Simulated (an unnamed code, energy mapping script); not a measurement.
**CrTe2 in the CdI2 structure: exchange couplings from total energies**

Wanted: the magnetic order of CrTe2 in the CdI2 structure, its couplings and an estimate of its ordering temperature, by PBE+U (3.5 eV).

Calculated with the unnamed code; PBE with U = 3.5 eV on Cr d, ortho-atomic projectors; plane waves, U on orthogonalised atomic orbitals unless named otherwise, collinear spin, no spin–orbit coupling.

### Step 1. Starting point

The structure is trigonal, space group P-3m1 (No. 164). The conventional cell has a = 3.864 Å, b = 3.864 Å, c = 5.874 Å, α = 90.00°, β = 90.00°, γ = 120.00°. Nearest to Cr lie 6 Te at 2.71 Å. Nearest to Te lie 3 Cr at 2.71 Å. CdI2 prototype, lattice guessed from radii. Farther neighbours and most contacts between anions are not listed.

This cell was built for the study (CdI2 prototype, lattice guessed from radii), not taken from an experiment; the compound need not form in this structure.

The cell was relaxed beforehand in the unnamed code under PBE with U = 2.8 eV on Cr d, ortho-atomic projectors, D3(BJ) dispersion, from parallel moments.

A Hubbard U penalises fractional filling of the shell. It raises the cost of virtual hops to the neighbours, so couplings that rest on such hops usually weaken.

### Step 2. Which atoms carry moments

One run in the crystal's own cell, under PBE with U = 3.32 eV on Cr d, ortho-atomic projectors, shows which elements keep a moment. Transition or f elements with 0.3 μB or more enter the spin model; moments induced on other atoms do not.

input.yaml reads:

```yaml
crystal:
  lattice:
    - [3.864146512, 2.8373e-05, 0.0]
    - [-1.932097828, 3.346434857, 0.0]
    - [0.0, 0.0, 5.874184646]
  atoms:
    - { symbol: Cr, position: [0.0, 0.0, 0.0], spin: 3.0 }
    - { symbol: Te, position: [0.333333333, 0.666666667, 0.263088015] }
    - { symbol: Te, position: [0.666666667, 0.333333333, 0.736911985] }
magnetization:
  spin_polarized: true
kpoints:
  mp_grid: { grid: [8, 8, 5] }
hamiltonian:
  xc: pbe
  hubbard:
    sites: [{ species: Cr, l: d, u_eff: 3.32 }]
    projectors: ortho-atomic
scf:
  occupations: { method: fermi_dirac, width: 0.05 }
output:
  eigenvalues: true
```

On the command line:

```bash
> dft run input.yaml --threads 4 --pin off --max-ram 8192MiB --backend cpu --events-out ev --progress --plain --runs-dir out
```

Numbers of over 12 decimals in the logs are rounded to 6 here.

Output:

```text
Engine: dft, aarch64-unknown-linux-gnu
Pseudopotentials: kind: paw
Pseudopotential: Cr, paw, valence charge 14, recommended cutoff 420 eV (normal), Cr.paw
Pseudopotential: Te, paw, valence charge 16, recommended cutoff 420 eV (normal), Te.paw
Functional definition: PBE
  parameter kappa = 0.804
  parameter beta = 0.066725
  exchange = pbe_x(kappa = kappa, mu = beta*pi^2/3)
  correlation = pbe_c(beta = beta)
Crystal: 3 atoms, lattice volume = 75.960 Å³
Basis set: ecut = 420 eV, 1495 PW (Γ)
Bands: 30, of which v1, the nominal top of the filled ones, is band 23 counted from 1 (22 counted from 0)
Symmetry: 12 space group operations
Space group: P-3m1 (ITA 164), of the structure as read, at distance tolerance 4.2e-5 Å
Magnetic group: BNS 164.85 (UNI 1315), of the structure as read, at distance tolerance 4.2e-5 Å
k-points: 40 of 320
Non-local potential: Cr, projectors of the file, l = 0: 3, l = 1: 2, l = 2: 3, l = 3: 1
Non-local potential: Te, projectors of the file, l = 0: 2, l = 1: 2, l = 2: 2, l = 3: 2
PAW form: soft (Blöchl's): semilocal exchange-correlation on the pseudo side does not see the compensation charge
PAW one-centre angular grid: Cr, 590 points (default); XC on 64 Gauss nodes
PAW one-centre angular grid: Te, 590 points (default); XC on 64 Gauss nodes
Initial density: superposition of atomic densities (chi_scale 0.1, normalization cell)
Starting moments: Σ|m| = 3 μB on 1 of 3 sites
Initial wavefunctions: pseudopotential atomic-orbital guess
Functional: x = pbe(κ = 0.804, μ = 0.219515), c = pbe(β = 0.066725)
SCF iter   1: F=—  HF=-17336.320376 eV  |F-HF|=—  |Δ(HF+E_count)|=         —  Δρ=6.46e-2 (↑6.46e-2 ↓3.22e-2)  dr2=7.44e0  dr2_m=4.26e-1  M=2.422 μB ∫|m|=3.519 μB  β_m=1.00  ethr=3.10e-3  ⟨swp⟩=6.5  Hψ=10335  notcnv=0
preconditioner: auto → Kerker (q_TF=auto, 2.509 Å⁻¹)  [metal: Δε(μ)=0.024 eV  Ē_g=8.655 eV  σ=0.050 eV  W_gap=0.12  n_scr=22 (ndim 8)  ℏωp=18.1 eV  f_vac=0.002  D(μ)=2.34/eV (n_scr^D=22)]
spin=Collinear: Kerker preconditioning applied to the charge; magnetization (m = ρ↑ − ρ↓) channel mixes plain (no charge-response kernel on spin).
SCF iter   2: F=—  HF=-17336.057599 eV  |F-HF|=—  |Δ(HF+E_count)|=   2.63e-1  Δρ=2.81e-2 (↑2.81e-2 ↓2.51e-2)  dr2=3.27e-1  dr2_m=4.31e-1  M=2.784 μB ∫|m|=4.270 μB  β_m=1.00  ethr=3.10e-3  ⟨swp⟩=3.0  Hψ=5587  notcnv=0  defer=120
SCF iter   3: F=—  HF=-17336.018232 eV  |F-HF|=—  |Δ(HF+E_count)|=   3.94e-2  Δρ=7.68e-3 (↑7.68e-3 ↓7.16e-3)  dr2=2.08e-1  dr2_m=3.53e-3  M=2.769 μB ∫|m|=4.390 μB  β_m=1.00  ethr=7.10e-4  ⟨swp⟩=2.1  Hψ=3024  notcnv=0  defer=120
[...]
SCF iter   9: F=—  HF=-17336.176574 eV  |F-HF|=—  |Δ(HF+E_count)|=   4.63e-5  Δρ=2.69e-4 (↑2.69e-4 ↓1.56e-4)  dr2=2.15e-4  dr2_m=3.03e-6  M=2.793 μB ∫|m|=4.427 μB  β_m=0.96  ethr=4.51e-7  ⟨swp⟩=2.0  Hψ=4062  notcnv=0  defer=120
[...]
SCF 1 converged in 13 iterations: F = -17336.176563 eV  dr2 = 6.03e-9
[...]
Symmetry: 4 space group operations
k-points: 93 of 320
[...]
Starting moments: Σ|m| = 3 μB on 1 of 3 sites; this step starts from the density that it was given
[...]
spin=Collinear: Kerker preconditioning applied to the charge; magnetization (m = ρ↑ − ρ↓) channel mixes plain (no charge-response kernel on spin).
[...]
SCF 2 converged in 6 iterations: F = -17336.176563 eV  dr2 = 2.18e-9
[...]
spin=Collinear: Kerker preconditioning applied to the charge; magnetization (m = ρ↑ − ρ↓) channel mixes plain (no charge-response kernel on spin).
[...]
SCF 3 converged in 7 iterations: F = -17336.176563 eV  dr2 = 1.43e-9
an SCF from another whole filling of 1 corrected shell (1 electron), with 8 of the crystal's symmetry operations given up (93 k-points in place of 40), reached no lower state that the run goes on to. This is no proof of a minimum. Whole fillings of corrected shells: 2 of 2 tried, 0 with no close
SCF converged after 13 iterations
Magnetization: 2.7918 μB (24.3959 up, 21.6041 down)
Absolute magnetization: 4.4278 μB (∫|ρ↑−ρ↓|, with the PAW one-centre terms)
Spin contamination: 0.5633 ħ² per cell (⟨S²⟩ above its minimum at these occupations)
Per-site moments (μB) at R_I (Å): [(3.320736, 1.119507), (-0.248846, 1.119507), (-0.248846, 1.119507)]
Free energy (F): -17336.176563 eV
Harris-Foulkes:  -17336.176563 eV  (|F-HF|=1.80e-9)
Internal energy: -17336.163086 eV  (E = F + TS)
E sigma→0 (E₀):  -17336.169825 eV
Entropy (-TS):   -0.013476 eV (-4.492 meV/atom)
Fermi energy:    10.451789 eV
--- Per-component energies (eV) ---
  E_band       = -714.149318
  E_kinetic    = 704.615972
  E_local      = -4153.743557  (includes V_loc(G=0)·N_el)
  E_nonlocal   = -535.940946
  E_hartree    = 2333.594599
  E_xc         = -387.465749
  E_vxc        = -385.349211  (∫ρ·V_xc dr)
  E_hubbard    = 1.703925  (on-site DFT+U / exact-exchange correction)
  E_vhub       = -4.846804  (the Hubbard potential's part of the band-sum identity)
  E_paw        = -10524.422083  (= ΣΔE_a)
  E_vpaw       = -1006.072195  (= ΣTr[D̂ρ^β])
  E_aug_tail   = 0.000003  (compensation charges beyond the density's cutoff)
  E_ewald      = -4774.505251
  E_smearing   = -0.013476  (= −TS)
  E_closure    = 0.000000  (closes the sum)
  Σ components = -17336.176563   (vs F -17336.176563, Δ=0.00e0)
--- Band table (eV; the first three rows and the last of 80) ---
  k-point 0 ↑: bands = [... 19 lower, 8.2747, 8.2747, 8.4265, 11.6894, 11.6894, 12.5412, 12.6642, 12.6642, ... 3 higher]
  k-point 1 ↑: bands = [... 19 lower, 8.2731, 8.2731, 8.4576, 11.4765, 11.4765, 11.6725, 12.9366, 12.9366, ... 3 higher]
  k-point 2 ↑: bands = [... 19 lower, 8.2712, 8.2712, 8.6097, 10.2293, 11.2334, 11.2334, 13.2920, 13.2920, ... 3 higher]
  k-point 39 ↓: bands = [... 19 lower, 7.8610, 9.8289, 10.0796, 13.9286, 14.3053, 14.4343, 14.5435, 15.0184, ... 3 higher]
Occupation matrices written to <dir>
```

Elapsed: 72 s, on 4 threads of Arm Neoverse V1, shared host; peak memory 1.2 GiB.

Spin moment in the sphere by atom:

| atom | spin moment in the sphere (μB) |
| --- | --- |
| Cr1 | 3.32 |
| Te2 | -0.25 |
| Te3 | -0.25 |

The run ends ferromagnetic; Cr carries the moments.

### Step 3. One set of occupation matrices for all orders

A corrected shell can settle in several orbital fillings. One parallel run, with an occupation width a fifth wider than the orders use, therefore is to supply the occupation matrices. All orders start from them.

input.yaml, the sections that differ from step 2:

```yaml
kpoints:
  mp_grid: { grid: [7, 7, 4] }
hamiltonian:
  xc: pbe
  hubbard:
    sites: [{ species: Cr, l: d, u_eff: 3.5 }]
    projectors: ortho-atomic
scf:
  occupations: { method: fermi_dirac, width: 0.06 }
# crystal, magnetization, output: as in step 2
```

Output:

```text
[...]
Crystal: 3 atoms, lattice volume = 75.960 Å³
Basis set: ecut = 420 eV, 1495 PW (Γ)
Bands: 30, of which v1, the nominal top of the filled ones, is band 23 counted from 1 (22 counted from 0)
Symmetry: 12 space group operations
[...]
k-points: 28 of 196
[...]
Starting moments: Σ|m| = 3 μB on 1 of 3 sites
[...]
SCF iter   1: F=—  HF=-17336.185495 eV  |F-HF|=—  |Δ(HF+E_count)|=         —  Δρ=6.15e-2 (↑6.15e-2 ↓3.24e-2)  dr2=6.92e0  dr2_m=3.82e-1  M=2.492 μB ∫|m|=3.572 μB  β_m=1.00  ethr=3.10e-3  ⟨swp⟩=6.5  Hψ=7192  notcnv=0
[...]
SCF iter  13: F=-17336.097912 eV  HF=-17336.097912 eV  |F-HF|=2.78e-9  |Δ(HF+E_count)|=   7.90e-8  Δρ=1.21e-6 (↑1.14e-6 ↓1.21e-6)  dr2=6.79e-9  dr2_m=6.85e-11  M=2.818 μB ∫|m|=4.457 μB  ethr=2.17e-10  ⟨swp⟩=5.6  Hψ=5293  notcnv=0
SCF 1 converged in 13 iterations: F = -17336.097912 eV  dr2 = 6.79e-9
[...]
Symmetry: 4 space group operations
k-points: 60 of 196
[...]
SCF 2 converged in 5 iterations: F = -17336.097912 eV  dr2 = 2.73e-8
[...]
SCF 3 converged in 6 iterations: F = -17336.097912 eV  dr2 = 3.82e-9
[...]
SCF converged after 13 iterations
Magnetization: 2.8183 μB (24.4091 up, 21.5909 down)
Absolute magnetization: 4.4617 μB (∫|ρ↑−ρ↓|, with the PAW one-centre terms)
[...]
Per-site moments (μB) at R_I (Å): [(3.348281, 1.119507), (-0.249054, 1.119507), (-0.249054, 1.119507)]
Free energy (F): -17336.097912 eV
[...]
Internal energy: -17336.081847 eV  (E = F + TS)
E sigma→0 (E₀):  -17336.089880 eV
Entropy (-TS):   -0.016065 eV (-5.355 meV/atom)
Fermi energy:    10.479801 eV
[...]
--- Band table (eV; the first three rows and the last of 56) ---
  k-point 0 ↑: bands = [... 19 lower, 8.2106, 8.2106, 8.3641, 11.6925, 11.6925, 12.5354, 12.6510, 12.6510, ... 3 higher]
  k-point 1 ↑: bands = [... 19 lower, 8.2087, 8.2087, 8.4287, 11.2931, 11.4038, 11.4038, 13.0288, 13.0288, ... 3 higher]
  k-point 2 ↑: bands = [... 19 lower, 8.2074, 8.2074, 8.6904, 9.8791, 11.2015, 11.2015, 13.3370, 13.3370, ... 3 higher]
  k-point 27 ↓: bands = [... 19 lower, 7.6124, 10.0307, 10.1409, 14.0870, 14.3126, 14.5102, 14.7577, 15.0268, ... 3 higher]
Occupation matrices written to <dir>
```

It took 41 s on 4 threads; peak memory 0.92 GiB.

This step gave:

* final state: ferromagnetic
* electrons in the corrected shells: 4.968 e
* largest moment: 3.348 μB

### Step 4. Order 1: parallel, cell A of 6 atoms

The parallel order is the zero of energy for this cell and mesh.

input.yaml reads:

```yaml
crystal:
  lattice:
    - [-3.864146512, -2.8373e-05, 0.0]
    - [0.0, 0.0, -5.874184646]
    - [4.9144e-05, -6.692898087, 0.0]
  atoms:
    - { symbol: Cr, position: [0.5, 0.0, 0.5], spin: 3.0 }
    - { symbol: Cr, position: [0.0, 0.0, 0.0], spin: 3.0 }
    - { symbol: Te, position: [0.500000001, 0.736911985, 0.166666666] }
    - { symbol: Te, position: [0.0, 0.736911985, 0.666666666] }
    - { symbol: Te, position: [0.0, 0.263088015, 0.333333334] }
    - { symbol: Te, position: [0.499999999, 0.263088015, 0.833333334] }
magnetization:
  spin_polarized: true
kpoints:
  mp_grid: { grid: [6, 4, 4] }
hamiltonian:
  xc: pbe
  hubbard:
    sites:
      - { species: Cr, l: d, u_eff: 3.5 }
      - { site: 0, l: d, u_eff: 3.5, starting_ns: [{ spin: up, occupation_matrix: cr1_major }, { spin: down, occupation_matrix: cr1_minor }] }
      - { site: 1, l: d, u_eff: 3.5, starting_ns: [{ spin: up, occupation_matrix: cr1_major }, { spin: down, occupation_matrix: cr1_minor }] }
    projectors: ortho-atomic
    occupation_matrices:
      cr1_major:
        matrix:
          - [0.977, 0.0, 0.0, 0.0, 0.0]
          - [0.0, 0.779, 0.0, 0.0, -0.129]
          - [0.0, 0.0, 0.779, -0.129, 0.0]
          - [0.0, 0.0, -0.129, 0.894, 0.0]
          - [0.0, -0.129, 0.0, 0.0, 0.894]
      cr1_minor:
        matrix:
          - [0.052, 0.0, 0.0, 0.0, 0.0]
          - [0.0, 0.182, 0.0, 0.0, 0.088]
          - [0.0, 0.0, 0.182, 0.088, 0.0]
          - [0.0, 0.0, 0.088, 0.115, 0.0]
          - [0.0, 0.088, 0.0, 0.0, 0.115]
scf:
  occupations: { method: fermi_dirac, width: 0.05 }
output:
  eigenvalues: true
  write_density: true
  write_potential: true
  elf: true
  volumetric_format: npy
```

Output:

```text
Warning: crystal.symmetry: narrowed to the stabiliser of the occupation matrices — unitary ops 8 → 4; lowered by the specified shells (site 0, l: d), (site 1, l: d); largest admitted image defect 4.4e-16, smallest excluded 5.7e-6 — at a rounding scale rather than a splitting's, so precision (not physics) most likely lowered the group: (i) a fixed point transcribed at too few decimals — re-emit the block at full precision (to 7 decimals or more, rounded to nearest) from a symmetrised source (a converged report's `n_mat` / `n_mat_spinor`) (of a frozen-density pass: in the run whose state it reads); [rest of the remark cut]
[...]
Crystal: 6 atoms, lattice volume = 151.920 Å³
Basis set: ecut = 420 eV, 2973 PW (Γ)
Bands: 59, of which v1, the nominal top of the filled ones, is band 46 counted from 1 (45 counted from 0)
Symmetry: 4 space group operations
k-points: 52 of 96
[...]
Starting moments: Σ|m| = 6 μB on 2 of 6 sites
[...]
SCF iter   1: F=—  HF=-34672.864098 eV  |F-HF|=—  |Δ(HF+E_count)|=         —  Δρ=5.78e-2 (↑5.78e-2 ↓3.24e-2)  dr2=1.23e1  dr2_m=6.93e-1  M=5.340 μB ∫|m|=7.172 μB  β_m=1.00  ethr=3.10e-3  ⟨swp⟩=7.0  Hψ=23294  notcnv=0  defer=9
[...]
SCF iter  13: F=-34672.189599 eV  HF=-34672.189599 eV  |F-HF|=2.07e-9  |Δ(HF+E_count)|=   6.28e-8  Δρ=1.06e-6 (↑1.06e-6 ↓8.73e-7)  dr2=7.81e-9  dr2_m=1.99e-10  M=5.828 μB ∫|m|=8.860 μB  ethr=1.09e-10  ⟨swp⟩=10.4  Hψ=18574  notcnv=0
SCF 1 converged in 13 iterations: F = -34672.189599 eV  dr2 = 7.81e-9
[...]
SCF converged after 13 iterations
Magnetization: 5.8278 μB (48.9139 up, 43.0861 down)
Absolute magnetization: 8.8693 μB (∫|ρ↑−ρ↓|, with the PAW one-centre terms)
[...]
Per-site moments (μB) at R_I (Å): [(3.369578, 1.119507), (3.369578, 1.119507), (-0.230254, 1.119507), (-0.230254, 1.119507), (-0.230254, 1.119507), (-0.230254, 1.119507)]
Free energy (F): -34672.189599 eV
[...]
Internal energy: -34672.167952 eV  (E = F + TS)
E sigma→0 (E₀):  -34672.178776 eV
Entropy (-TS):   -0.021647 eV (-3.608 meV/atom)
Fermi energy:    10.489727 eV
[...]
--- Specified on-site occupations, and those of the state reported ---
  electrons in the specified blocks: 9.9380 specified, 9.9264 found
  site 1 (l=d) ↓: largest change of an orbital's occupation 0.0063; electrons 0.6460 specified, 0.6328 found; spectral distance 0.0077
[...]
site 1 (l=d) ↑: largest change of an orbital's occupation 0.0033; electrons 4.3230 specified, 4.3305 found; spectral distance 0.0034
[...]
--- Band table (eV; the first three rows and the last of 104) ---
  k-point 0 ↑: bands = [... 42 lower, 8.3499, 8.3597, 8.4089, 9.0549, 9.0763, 11.5437, 11.6763, 11.6779, ... 9 higher]
  k-point 1 ↑: bands = [... 42 lower, 8.1645, 8.3047, 8.6349, 9.5153, 9.5157, 10.4912, 11.1622, 11.6177, ... 9 higher]
  k-point 2 ↑: bands = [... 42 lower, 8.1577, 8.1577, 9.1588, 9.1588, 10.3090, 10.3090, 10.4304, 10.4304, ... 9 higher]
  k-point 51 ↓: bands = [... 42 lower, 10.2065, 10.2065, 13.2626, 13.2626, 14.0959, 14.0959, 14.5501, 14.5501, ... 9 higher]
Occupation matrices written to <dir>
```

It took 23 s on 4 threads; peak memory 1 GiB; 88 s of CPU time.

Spin moment in the sphere by atom:

| atom | spin moment in the sphere (μB) |
| --- | --- |
| Cr1 | 3.37 |
| Cr2 | 3.37 |
| Te3 | -0.23 |
| Te4 | -0.23 |
| Te5 | -0.23 |
| Te6 | -0.23 |

The run ends ferromagnetic.

Spin density in the bc plane at fractional x = 0.000, with atoms of Cr and Te within 0.2 Å of it.

Ten even steps from '0' (0.0 e/Å³) to '9' (4.4 e/Å³), each cell a mean:
```
7300000000000014
2100000000000001
0000000000000000
0000000000000000
0000000000000000
0000000000000000
0000000000000000
0000000000000000
0000000000000000
0000000000000000
0000000000000000
0000000000000000
0000000000000000
0000000000000000
0000000000000000
0000000000000000
3100000000000013
9410000000000027
```
Columns run along b (5.9 Å), rows up along c (6.7 Å). Atoms in or near the plane, at fractional coordinates: Cr at (0.00, 0.00), Te at (0.74, 0.67), Te at (0.26, 0.33).

ELF in the bc plane at fractional x = 0.000, with atoms of Cr and Te within 0.2 Å of it. It is the smooth field of the valence electrons, not physical close to the nuclei.

Values, 18 rows by 16 columns, each cell a mean:
```
0.88 0.70 0.29 0.15 0.16 0.11 0.05 0.02 0.02 0.04 0.10 0.17 0.19 0.17 0.46 0.81
0.56 0.37 0.16 0.18 0.19 0.13 0.07 0.04 0.06 0.18 0.35 0.46 0.47 0.30 0.20 0.41
0.19 0.15 0.16 0.20 0.18 0.12 0.07 0.06 0.21 0.49 0.61 0.62 0.65 0.62 0.42 0.21
0.21 0.14 0.15 0.15 0.13 0.09 0.07 0.12 0.45 0.63 0.56 0.47 0.47 0.55 0.61 0.44
0.26 0.11 0.09 0.08 0.07 0.06 0.06 0.22 0.61 0.59 0.40 0.17 0.14 0.33 0.50 0.51
0.26 0.09 0.05 0.04 0.04 0.04 0.06 0.29 0.66 0.56 0.24 0.02 0.02 0.17 0.42 0.48
0.26 0.10 0.07 0.08 0.07 0.06 0.07 0.26 0.64 0.57 0.30 0.06 0.04 0.22 0.44 0.49
0.23 0.17 0.24 0.31 0.33 0.28 0.18 0.18 0.50 0.61 0.50 0.34 0.31 0.42 0.52 0.47
0.23 0.35 0.51 0.56 0.56 0.57 0.49 0.27 0.27 0.52 0.59 0.55 0.52 0.55 0.53 0.35
0.30 0.52 0.53 0.47 0.45 0.51 0.60 0.55 0.25 0.23 0.39 0.49 0.50 0.44 0.31 0.21
0.38 0.51 0.42 0.21 0.12 0.25 0.51 0.64 0.42 0.13 0.10 0.14 0.16 0.14 0.11 0.15
0.40 0.47 0.33 0.06 0.01 0.08 0.42 0.63 0.53 0.14 0.04 0.04 0.04 0.05 0.06 0.14
0.40 0.49 0.37 0.12 0.03 0.14 0.46 0.64 0.50 0.13 0.05 0.05 0.05 0.06 0.07 0.15
0.36 0.57 0.52 0.39 0.31 0.41 0.56 0.64 0.35 0.09 0.06 0.09 0.11 0.12 0.12 0.16
0.22 0.43 0.62 0.61 0.57 0.58 0.62 0.49 0.17 0.07 0.08 0.13 0.18 0.18 0.15 0.15
0.31 0.21 0.34 0.56 0.61 0.56 0.43 0.21 0.06 0.05 0.09 0.16 0.21 0.18 0.17 0.30
0.75 0.50 0.21 0.23 0.30 0.24 0.13 0.05 0.02 0.04 0.08 0.15 0.18 0.15 0.36 0.70
0.93 0.78 0.35 0.15 0.15 0.10 0.05 0.02 0.01 0.03 0.07 0.12 0.15 0.19 0.57 0.88
```
Columns run along b (5.9 Å), rows up along c (6.7 Å). Atoms in or near the plane, at fractional coordinates: Cr at (0.00, 0.00), Te at (0.74, 0.67), Te at (0.26, 0.33).

(Part 1 of 2 ends here.)

[Logs and program files are shortened in this print: banners, set-up blocks, solver, clock and traceback lines can be left out without a mark of their own.]

[Logs are printed without paths, hosts, clocks, repeated set-up lines and the standing remarks that a program may print on its own settings, such as how far it seeks lower states.]

[Hosts, paths, dates, database ids (printed as entryN), source tags and the programs' standing remarks are cut or masked in the printed files.]

[Where a cell is said to come from a database of computed structures, the database is the Materials Project.]
